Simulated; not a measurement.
# Sb on Au(110), hollow start, 2x2 cell: work function, bands and core levels, part 2 of 3

What would XPS and UPS show for Sb on Au(110), hollow start, 2x2 cell? Spin–orbit coupling is left out of the bands throughout.

DFT, PBE, plane-wave PAW, scalar-relativistic; PAW set soft_1.

So far, work function, upper face (eV): step 2 (the clean face) 4.98; step 3 (relaxation) 4.72.

### Step 4. Bands by layer

The main run: bands along the zone's path, each state's share in the top and middle regions, the DOS and the planar potential. The cell holds 4 small cells, so the bands are unfolded.

input.yaml reads:

```yaml
crystal:
  lattice:
    - [8.32, 0.0, 0.0]
    - [0.0, 5.8831284195, 0.0]
    - [0.0, 0.0, 22.6331284195]
  atoms:
    - { symbol: Sb, position: [0.250045776, 0.25, 0.6464003679] }
    - { symbol: Au, position: [0.0053785152, -0.0042285541, 0.5916886468] }
    - { symbol: Au, position: [0.4946277188, -0.0042674416, 0.5916843042] }
    - { symbol: Au, position: [0.0053785152, 0.5042285541, 0.5916886468] }
    - { symbol: Au, position: [0.4946277188, 0.5042674416, 0.5916843042] }
    - { symbol: Au, position: [0.2500172008, 0.25, 0.5217388137] }
    - { symbol: Au, position: [0.7499927051, 0.25, 0.530804775] }
    - { symbol: Au, position: [0.2499850335, 0.75, 0.5269873511] }
    - { symbol: Au, position: [0.7500122997, 0.75, 0.5367395274] }
    - { symbol: Au, position: [0.0, 0.0, 0.461339856] }
    - { symbol: Au, position: [0.5, 0.0, 0.461339856] }
    - { symbol: Au, position: [0.0, 0.5, 0.461339856] }
    - { symbol: Au, position: [0.5, 0.5, 0.461339856] }
    - { symbol: Au, position: [0.25, 0.25, 0.396356259] }
    - { symbol: Au, position: [0.75, 0.25, 0.396356259] }
    - { symbol: Au, position: [0.25, 0.75, 0.396356259] }
    - { symbol: Au, position: [0.75, 0.75, 0.396356259] }
    - { symbol: Au, position: [0.0, 0.0, 0.331372661] }
    - { symbol: Au, position: [0.5, 0.0, 0.331372661] }
    - { symbol: Au, position: [0.0, 0.5, 0.331372661] }
    - { symbol: Au, position: [0.5, 0.5, 0.331372661] }
kpoints:
  mp_grid: { grid: [6, 6, 1] }
scf:
  occupations: { method: fermi_dirac, width: 0.05 }
  n_extra_bands: 27
hamiltonian:
  xc: pbe
  pseudopotentials: { kind: paw, paw: { folder: soft_1 } }
output:
  forces: true
  write_potential: true
  volumetric_format: []
  dos:
    projected:
      site_lists:
        adsorbate: [0]
        layer_1: [1, 2, 3, 4]
        layer_2: [5, 6, 7, 8]
        layer_3: [9, 10, 11, 12]
        other_layers: [13, 14, 15, 16, 17, 18, 19, 20]
    de: 0.05
    e_range: [-30, 12]
    method: { smearing: { sigma: 0.15, scheme: gaussian } }
  eigenstates:
    kpoints:
      - [0.0, 0.0, 0.0]
      - [-0.125, 0.0, 0.0]
      - [-0.25, 0.0, 0.0]
      - [-0.375, 0.0, 0.0]
      - [0.5, 0.0, 0.0]
      - [0.375, 0.0, 0.0]
      # [... 9 more points ...]
      - [0.0, -0.2, 0.0]
      - [0.0, -0.1, 0.0]
    e_range: [-8.0, 4.0]
    unfold:
      supercell_matrix: [[2, 0, 0], [0, 2, 0], [0, 0, 1]]
      layers:
        axis: 3
        edges: [0.154641, 0.441184, 0.441284, 0.56411, 0.56421, 0.82313]
efield:
  axis: 3
  dipole_correction: true
```

Started as:

```
$ dft run input.yaml --threads 8 --pin off --max-ram 40960MiB --backend cuda --events-out ev --progress --plain --runs-dir out
```

Numbers of over 12 decimals in the logs are rounded to 6 here.

The program printed:

```text
[...]
Crystal: 21 atoms, lattice volume = 1107.838 Å³
Basis set: ecut = 420 eV, 21583 PW (Γ), exchange–correlation on 120×80×320 points (8 copies of the dense FFT grid, shifted against one another)
Bands: 225, of which v1, the nominal top of the filled ones, is band 198 counted from 1 (197 counted from 0)
Symmetry: 2 space group operations
[...]
k-points: 16 of 36 (time reversal used)
[...]
SCF iter   1: F=—  HF=-269508.697367 eV  |F-HF|=—  |Δ(HF+E_count)|=         —  Δρ=3.61e-2  dr2=1.87e1  ethr=3.10e-3  p=-0.000 e·Å  D=-4.98e-7 V/Å  ΔV_dip=0.00 eV  dr2_dipole=8.75e-3  V_vac-E_F(+/−)=4.36/4.36 eV  ⟨swp⟩=6.6  Hψ=14323  notcnv=0  defer=41
[...]
SCF iter   6: F=—  HF=-269503.983670 eV  |F-HF|=—  |Δ(HF+E_count)|=   6.42e-3  Δρ=1.09e-4  dr2=2.46e-4  ethr=4.95e-7  p=0.074 e·Å  D=1.21e-2 V/Å  ΔV_dip=-0.27 eV  dr2_dipole=8.04e-7  V_vac-E_F(+/−)=4.72/4.99 eV  ⟨swp⟩=2.6  Hψ=5920  notcnv=0  defer=253
[...]
SCF iter   8: F=—  HF=-269503.978521 eV  |F-HF|=—  |Δ(HF+E_count)|=   7.49e-3  Δρ=1.37e-5  dr2=2.84e-6  ethr=3.35e-9  p=0.075 e·Å  D=1.22e-2 V/Å  ΔV_dip=-0.28 eV  dr2_dipole=1.53e-7  V_vac-E_F(+/−)=4.72/5.00 eV  ⟨swp⟩=2.9  Hψ=7109  notcnv=0  defer=253
[...]
SCF 1 converged in 10 iterations: F = -269503.978523 eV  dr2 = 2.24e-8
[...]
SCF converged after 10 iterations
[...]
```

Elapsed: 8.5 s, on 1 × NVIDIA GB200 with 8 threads of Arm Neoverse V2, shared host; peak memory 4.1 GiB; 27 s of CPU time.

Numbers from this step:

| Quantity | Value |
| --- | --- |
| free energy | -269503.9785 eV |
| energy at zero smearing | -269503.9417 eV |
| smearing term TS | 0.07364 eV |
| Fermi energy | 3.275 eV |
| share of occupied states in no projected shell | 0.0109 of the occupied states in the window |
| DOS at the Fermi level | 8.503 states/eV/cell |
| work function, upper face | 4.720 eV |
| work function, lower face | 4.998 eV |

A(k,E), total over k along the path and E. Zero: Fermi level.

Ten even steps from '0' (0.19 eV⁻¹) to '9' (7.94 eV⁻¹), each cell a mean:
```
0000000000000000100011112111100001000
0011100000000000111111110001110010100
1111101000010000111111111111111101011
1001011111100000022221111111111111101
1000010000000000012222211111111111111
1110100000000000013322111101111111111
1111110000001110121111111111111111111
2211111121111111221111111111122222222
4333333333333334544433344443212222344
9987666666655568888887667777743345799
6788777777889889887777765555787666776
6677877777777797665666666656678778776
7777777777777865544445565444557987777
8899988877667664433445666766778899888
8877888777777544444444457888889988888
4443334455666666655555556677777765544
2233333333456654556544445555555433322
2233344333333445555556553222223443222
3333322222222223444444433333322235433
4322111121110011111110000111000001344
1111000000000110000000000000000000001
0001000000001000000000000000000000000
```
Columns: k along the path (Å⁻¹) from 0 to 3.65 (not evenly spaced); rows upwards: E (eV) from -7.7 to 2.34.

A(k,E), top over k along the path and E. Zero: Fermi level.

Ten even steps from '_' (0.03 eV⁻¹) to '@' (1.76 eV⁻¹), each cell a mean:
```
______..__..____..________..____..______........--::::..::..__..__..______
____......______________....__......__..__........____::....____....______
____..........______....________..::......::::..................__________
......................________....::------::............::................
....__........__________________....::::::..::............................
............__________________......--------::::::::......................
::::::::::........................------::::::::::..::::::....::..::::::::
----::::....::::::::::::........::::....................::::::::::::::----
--::::::::::::::::::::::::::::::==::::::::::::::::::::::..::::::::::::----
@@%%##**++++++++++++==------==****++++++++====++++**####++--------==++##@@
##%%%%%%############%%%%%%####@@%%########****++++++++++####**++****%%%%##
****##%%%%%%##########****##@@%%################****++++**%%%%##%%%%%%##**
%%%%%%########**######%%%%@@%%****++++++++++****++++++++++**@@@@@@%%##%%%%
######%%%%%%######******##%%**++==----====++********++++****%%@@@@@@%%%%##
**********####**########%%**==------------==++**########%%@@@@%%##********
------------======++****++++******++++++**********########**++++++==------
::::::::::------================++**##**++================----::----::::::
....::------------::::::::::--------------------::..........::::--::::....
------::::....................::::::::::::::::..................::--====--
--::::................________..____..______________________________..----
____..____________________________________________________________________
__________________________________________________________________________
```
Columns: k along the path (Å⁻¹) from 0 to 3.65 (not evenly spaced); rows upwards: E (eV) from -7.7 to 2.34.

A(k,E), middle over k along the path and E. Zero: Fermi level.

Values in eV⁻¹, 12 rows by 16 columns, each cell a mean:
```
0.12 0.23 0.16 0.26 0.12 0.14 0.19 0.31 0.26 0.34 0.34 0.29 0.40 0.22 0.21 0.11
0.20 0.25 0.33 0.20 0.20 0.13 0.12 0.46 0.43 0.42 0.37 0.38 0.33 0.33 0.27 0.20
0.28 0.26 0.28 0.17 0.13 0.11 0.16 0.48 0.97 0.76 0.52 0.42 0.39 0.38 0.36 0.31
0.43 0.42 0.28 0.21 0.22 0.27 0.29 0.53 0.52 0.43 0.36 0.36 0.53 0.51 0.50 0.43
0.93 0.79 0.78 0.82 0.78 0.76 0.94 1.29 1.09 0.94 0.91 0.92 0.65 0.75 0.78 0.95
2.28 2.08 1.79 1.72 1.78 1.91 2.32 2.30 2.19 1.87 1.78 1.81 1.84 1.39 1.64 2.19
1.80 1.94 2.11 2.23 2.23 2.13 1.99 1.38 1.38 1.68 1.52 1.35 1.66 1.92 1.98 1.80
2.76 2.83 2.70 2.33 2.04 1.82 1.32 1.16 1.25 1.69 2.07 2.06 2.12 2.51 2.65 2.75
1.71 1.46 1.38 1.64 1.92 1.95 1.67 1.54 1.45 1.27 1.62 2.21 2.49 2.40 2.04 1.77
0.67 1.05 1.28 1.23 1.38 1.75 1.96 2.04 2.11 2.18 1.72 1.27 1.27 1.73 1.27 0.65
1.48 0.96 0.84 0.89 0.74 0.54 0.92 1.04 0.99 0.81 0.86 0.89 0.72 0.52 1.17 1.64
0.41 0.56 0.21 0.17 0.17 0.46 0.24 0.14 0.13 0.13 0.12 0.12 0.11 0.11 0.15 0.27
```
Columns: k along the path (Å⁻¹) from 0 to 3.65 (not evenly spaced); rows upwards: E (eV) from -7.7 to 2.34.

A(k,E), bottom over k along the path and E. Zero: Fermi level.

Ten even steps from '0' (0.07 eV⁻¹) to '9' (3.72 eV⁻¹), each cell a mean:
```
0001000000000000000011111101100001000
0011100000000000021111110001110011100
2211111000010000011112111111111101122
1101011111100000012221111111111111111
1110010000000000002222111011111111111
1110100000000000012211100000111111111
1111100000001110020000000000111211111
2212111121111111211111011111111222222
5444444444333334544444444554212223345
9987666777766679888887776656754446899
5677777777788888777777765555687666765
6667776667777786555555555666668788776
7766777776666754443344555444446887677
7788877776656554333344556666678788877
6555666666676544455444456788888876666
3332223344555666544555555555666554333
2222233333334433455543334444444333322
3333333332222234443445442211112332233
2222222111111122333332222222221123322
3221111111110011000000000000000000233
0110000000000100000000000000000000000
0001000000001000000000000000000000000
```
Columns: k along the path (Å⁻¹) from 0 to 3.65 (not evenly spaced); rows upwards: E (eV) from -7.7 to 2.34.

Peaks of A(k,E) at the labelled points: for each region the eleven nearest the zero at most, each over 6 % of that point's highest, less those above the energy where the solved bands run out; weight and spread sum the levels within three half widths or 0.3 eV, so near peaks share levels. Peaks of the spectral function, the first 40 of 147 rows:

```tsv
point	weight on	E (eV)	A (1/eV)	weight near the peak	rms spread of levels (eV)
X	total	-6.52	4.908	3.813	0.13
X	total	-5.64	2.587	1.335	0.191
X	total	-4.84	4.026	3.404	0.27
X	total	-4.08	8.297	8.18	0.276
X	total	-3.28	6.332	6.709	0.294
X	total	-2.9	5.715	6.921	0.364
X	total	-2.06	8.813	8.011	0.211
X	total	-0.26	1.526	1.396	0.339
X	total	0.52	1.2	0.817	0.263
X	total	1.18	1.512	1.119	0.264
X	total	2.26	0.563	0.314	0.182
X	top	-6.34	1.065	0.79	0.171
X	top	-4.88	0.7	0.543	0.27
X	top	-3.98	1.498	1.517	0.269
X	top	-3.3	1.597	1.814	0.338
X	top	-2.1	2.048	1.676	0.181
X	top	-1.4	0.579	0.729	0.439
X	top	-0.88	0.614	0.536	0.27
X	top	0.54	0.358	0.264	0.238
X	top	1.16	0.18	0.214	0.327
X	top	2.26	0.218	0.138	0.173
X	middle	-6.58	2.605	1.872	0.125
X	middle	-4.82	1.889	2.25	0.295
X	middle	-4.12	3.726	3.344	0.23
X	middle	-3.26	1.893	1.869	0.29
X	middle	-2.9	1.763	2.113	0.372
X	middle	-2.08	3.123	2.635	0.202
X	middle	-0.26	0.412	0.4	0.347
X	middle	0.52	0.302	0.208	0.266
X	bottom	-6.46	1.761	1.185	0.102
X	bottom	-5.64	1.686	0.915	0.088
X	bottom	-4.86	1.45	1.071	0.261
X	bottom	-4.06	3.151	3.167	0.275
X	bottom	-3.26	2.855	3.28	0.301
X	bottom	-2.9	2.782	3.093	0.337
X	bottom	-1.88	4.105	3.896	0.237
X	bottom	-0.24	0.83	0.474	0.113
X	bottom	0.52	0.542	0.345	0.258
X	bottom	1.18	1.11	0.722	0.192
Γ	total	-5.6	3.246	3.954	0.362
```

The DOS has structure finer than the step of the table below, so its rows give means over 1 eV, whole bins alone (the curve runs from -30.0 to 4.92 eV). Peaks (eV: height): total -29.0: 34.5, -3.9: 58.9, -2.1: 58.1; Au 5d -3.9: 55.4, -2.1: 55.9; Au 6s -6.2: 6.80, -0.7: 3.77, 0.0: 3.96, 0.8: 4.68; Au 6p* 4.0: 6.44; Sb 5p -2.8: 0.642, -0.6: 1.47, 1.3: 0.757, 2.3: 0.573.

* holds the states left over by the projection beside any projected weight of its own. Table of DOS by E, zero at the Fermi level; means over each step; values in states/eV/cell:

```tsv
E (eV)	total	Au 5d	Au 6s	Au 6p*	Sb 5p	Sb 5s	Sb 4d
-29	10.00	0.00364	0.00215	1.7e-4	3.6e-5	0	9.99
-28	0.00211	0	0	0	0	0	0.00211
-27	0	0	0	0	0	0	0
-26	0	0	0	0	0	0	0
-25	0	0	0	0	0	0	0
-24	0	0	0	0	0	0	0
-23	0	0	0	0	0	0	0
-22	0	0	0	0	0	0	0
-21	0	0	0	0	0	0	0
-20	0	0	0	0	0	0	0
-19	0	0	0	0	0	0	0
-18	0	0	0	0	0	0	0
-17	0	0	0	0	0	0	0
-16	0	0	0	0	0	0	0
-15	0	0	0	0	0	0	0
-14	0	0	0	0	0	0	0
-13	0	0	0	0	0	0	0
-12	0	0	0	0	0	0	0
-11	0	0	0	0	0	0	0
-10	1.99	0.188	0.434	0.0132	0.0433	1.31	6.9e-5
-9	0.0136	8.7e-4	0.00768	1.1e-4	1.4e-4	0.00480	0
-8	1.69	0.0816	1.51	0.0190	0.00393	0.0732	0
-7	4.03	1.03	2.86	0.0551	0.0423	0.0445	1.9e-4
-6	23.1	17.5	5.14	0.186	0.254	0.0633	0.00122
-5	36.7	33.4	2.53	0.358	0.337	0.127	0.00116
-4	51.7	48.7	1.84	0.620	0.418	0.0870	1.0e-3
-3	48.6	46.0	1.55	0.452	0.529	0.0645	6.6e-4
-2	45.2	43.1	1.41	0.271	0.370	0.0622	3.8e-4
-1	8.70	4.24	3.08	0.486	0.868	0.0293	1.1e-4
0	6.71	1.95	2.94	0.979	0.828	0.00781	1.3e-4
1	7.76	1.27	3.94	1.88	0.641	0.0243	2.5e-4
2	7.33	0.735	3.22	2.86	0.487	0.0297	2.4e-4
3	7.06	0.495	3.05	3.18	0.314	0.0219	1.9e-4
4	8.36	0.330	2.27	5.40	0.333	0.0196	1.2e-4
```

Simulated valence spectra by photon energy, shown to 13 eV, since a deeper line would dwarf them at some energies; the 100 % can be that line's tail at the edge; this run's widths, added to any smearing of the DOS itself: Gaussian 0.45 eV, Lorentzian 0.2 eV. The intensity by binding energy, zero at the Fermi level; values in % of the maximum within 13 eV:

```tsv
binding energy (eV)	21.2 eV	40.8 eV	100 eV	1486.7 eV	5950 eV
-1	0.876	0.775	0.804	0.866	0.899
0	5.30	3.91	4.12	4.44	4.92
1	14.0	11.0	11.6	13.1	14.3
2	77.3	67.7	69.8	83.8	87.4
3	93.8	94.0	93.7	93.9	94.2
4	98.9	98.3	98.6	99.0	98.9
5	66.6	63.1	64.5	67.2	67.5
6	36.0	29.1	31.5	38.3	40.1
7	4.26	3.71	4.14	4.78	5.72
8	1.28	1.19	1.54	1.67	2.27
9	0.617	0.607	0.874	0.746	0.823
10	1.48	2.10	6.36	3.27	4.07
11	0.288	0.286	0.424	0.347	0.370
12	-	0.194	0.254	0.228	0.233
```

Maxima picked by a test of local sharpness, so broad peaks and shoulders can be missing; peaks within 0.45 eV of a curve's cut are left out. Valence peaks, by row:

```tsv
photon energy (eV)	binding energy (eV)	height (% of the maximum within 13 eV)	main shell	its share (%)
21.2	3.9	100	Au 5d	98.22
21.2	2.6	96.49	Au 5d	97.98
40.8	3.85	100	Au 5d	99.61
40.8	2.65	94.35	Au 5d	99.52
100	28.95	324.9	Sb 4d	99.99
100	9.85	7.335	Sb 5s	75.34
100	3.85	100	Au 5d	99.13
100	2.65	94.83	Au 5d	99.03
1487	28.95	94.07	Sb 4d	99.96
1487	3.9	100	Au 5d	98.96
1487	2.5	97.87	Au 5d	99
5950	28.95	22.99	Sb 4d	99.85
5950	9.85	4.668	Sb 5s	67.89
5950	3.9	100	Au 5d	98.25
5950	2.45	98.92	Au 5d	98.47
```

The planar mean, electrostatic potential oscillates, so the rows of the table below give means over windows of 1.56 Å about each position, cut where the curve ends. Its maxima inside the range that stand out by 2 % of the span (Å: eV): 8.2: -6.16, 9.8: -6.51, 11.3: -5.73, 12.6: -7.19. Its minima: 7.6: -7.92, 9.1: -8.54, 10.5: -8.63, 12.0: -8.47, 13.3: -8.71.

From the Fermi level. Table of planar mean, electrostatic potential by z; means over each step:

z (Å), planar mean, electrostatic potential (eV) and a bar from the least value:
```
     0.78       4.97 ##############################
     2.34       5.00 ##############################
     3.90       4.99 ##############################
     5.46       4.74 #############################
     7.02      -3.22 ##########
     8.58      -7.38 
    10.14      -7.54 
    11.70      -7.20 #
    13.26      -7.58 
    14.82       0.66 ####################
    16.38       4.49 #############################
    17.94       4.72 #############################
    19.50       4.72 #############################
    21.06       4.73 #############################
```

Shapes are the site's partial DOS without matrix elements, which overweights lines from ligand s bands. Table of intensity, Au L-beta5 by emission energy less the core level's binding energy, zero at the Fermi level; read off at these points:

emission energy less the core level's binding energy (eV), intensity, Au L-beta5 (% of the unpolarised maximum) and a bar:
```
    -29.0        1.4 
    -28.0        1.5 
    -27.0        1.6 
    -26.0        1.7 
    -25.0        1.9 
    -24.0        2.1 
    -23.0        2.3 
    -22.0        2.6 
    -21.0        2.9 
    -20.0        3.2 #
    -19.0        3.7 #
    -18.0        4.2 #
    -17.0        4.8 #
    -16.0        5.6 #
    -15.0        6.6 ##
    -14.0        7.9 ##
    -13.0        9.7 ###
    -12.0       12.0 ###
    -11.0       15.3 ####
    -10.0       20.0 ######
     -9.0       26.9 ########
     -8.0       37.2 ###########
     -7.0       51.9 ###############
     -6.0       70.1 #####################
     -5.0       87.7 ##########################
     -4.0       98.6 ##############################
     -3.5      100.0 ##############################
     -3.0       98.3 #############################
     -2.0       86.2 ##########################
     -1.0       67.1 ####################
      0.0       48.6 ##############
      1.0       34.7 ##########
```

The spectra weight each projected shell by its atomic cross section (Dirac–Hartree–Slater) and angular factor, for unpolarised light with the analyser at 90° from the beam. Broadening, on top of any smearing of the DOS itself: a Gaussian of 0.45 eV and a Lorentzian of 0.2 eV plus 0 times the binding energy (full widths), Fermi edge at 300 K. Each atom is damped by exp[−depth/(λ cos θ)], θ = 75° from the normal, λ from the universal curve. Curves are cut 10 eV under the photon energy, above any shell that the free atom's threshold puts out of reach, or at the lower edge of the window: 11.2 eV at 21.2 eV, 27.9 eV at 40.8 eV, 30 eV at 100 eV, 30 eV at 1486.7 eV and 30 eV at 5950 eV. A star in tables and legends marks shells that hold the states left over by the projection (1.1 % of the filled ones), a stand-in for orbitals that the files don't project on. Dipole terms alone, which is rough above 3 keV; no background, satellites or final-state effects.

How the area divides among the shells (%):

```tsv
shell	21.2 eV	40.8 eV	100 eV	1486.7 eV	5950 eV
Sb 5p	2.9	0.7	0.5	0.6	0.6
Sb 4d	0.0	0.0	38.5	14.6	3.9
Au 6s	0.3	0.0	0.3	1.1	3.1
Au 5d	96.6	99.1	59.7	83.0	91.5
```

Cross sections used, in Mb an electron:

```tsv
shell	21.2 eV	40.8 eV	100 eV	1486.7 eV	5950 eV
Sb 5p	0.97	0.11	0.016	5.0e-4	2.4e-5
Sb 4d	-	-	0.29	0.0043	6.1e-5
Au 6s	0.081	0.013	0.0087	2.8e-4	2.6e-5
Au 5d	3.0	3.4	0.18	0.0024	9.5e-5
```

Regions along c: top from 12.8 to 18.6 Å, middle from 10.0 to 12.8 Å, bottom from 3.5 to 10.0 Å.

The largest force component on a free atom is 0.030 eV/Å, so the atoms are at rest for these settings too. At the Fermi level the DOS is 8.50 states/eV a cell.

(Part 2 of 3 ends here.)

[Logs are printed without paths, hosts, clocks, repeated set-up lines and the standing remarks that a program may print on its own settings, such as how far it seeks lower states.]

[Hosts, paths, dates, database ids (printed as entryN), source tags and the programs' standing remarks are cut or masked in the printed files.]

[Maps of the electrostatic potential energy from the program leave out the sawtooth potential of an applied field or a dipole correction, so their vacuum need not be flat; work functions include it.]
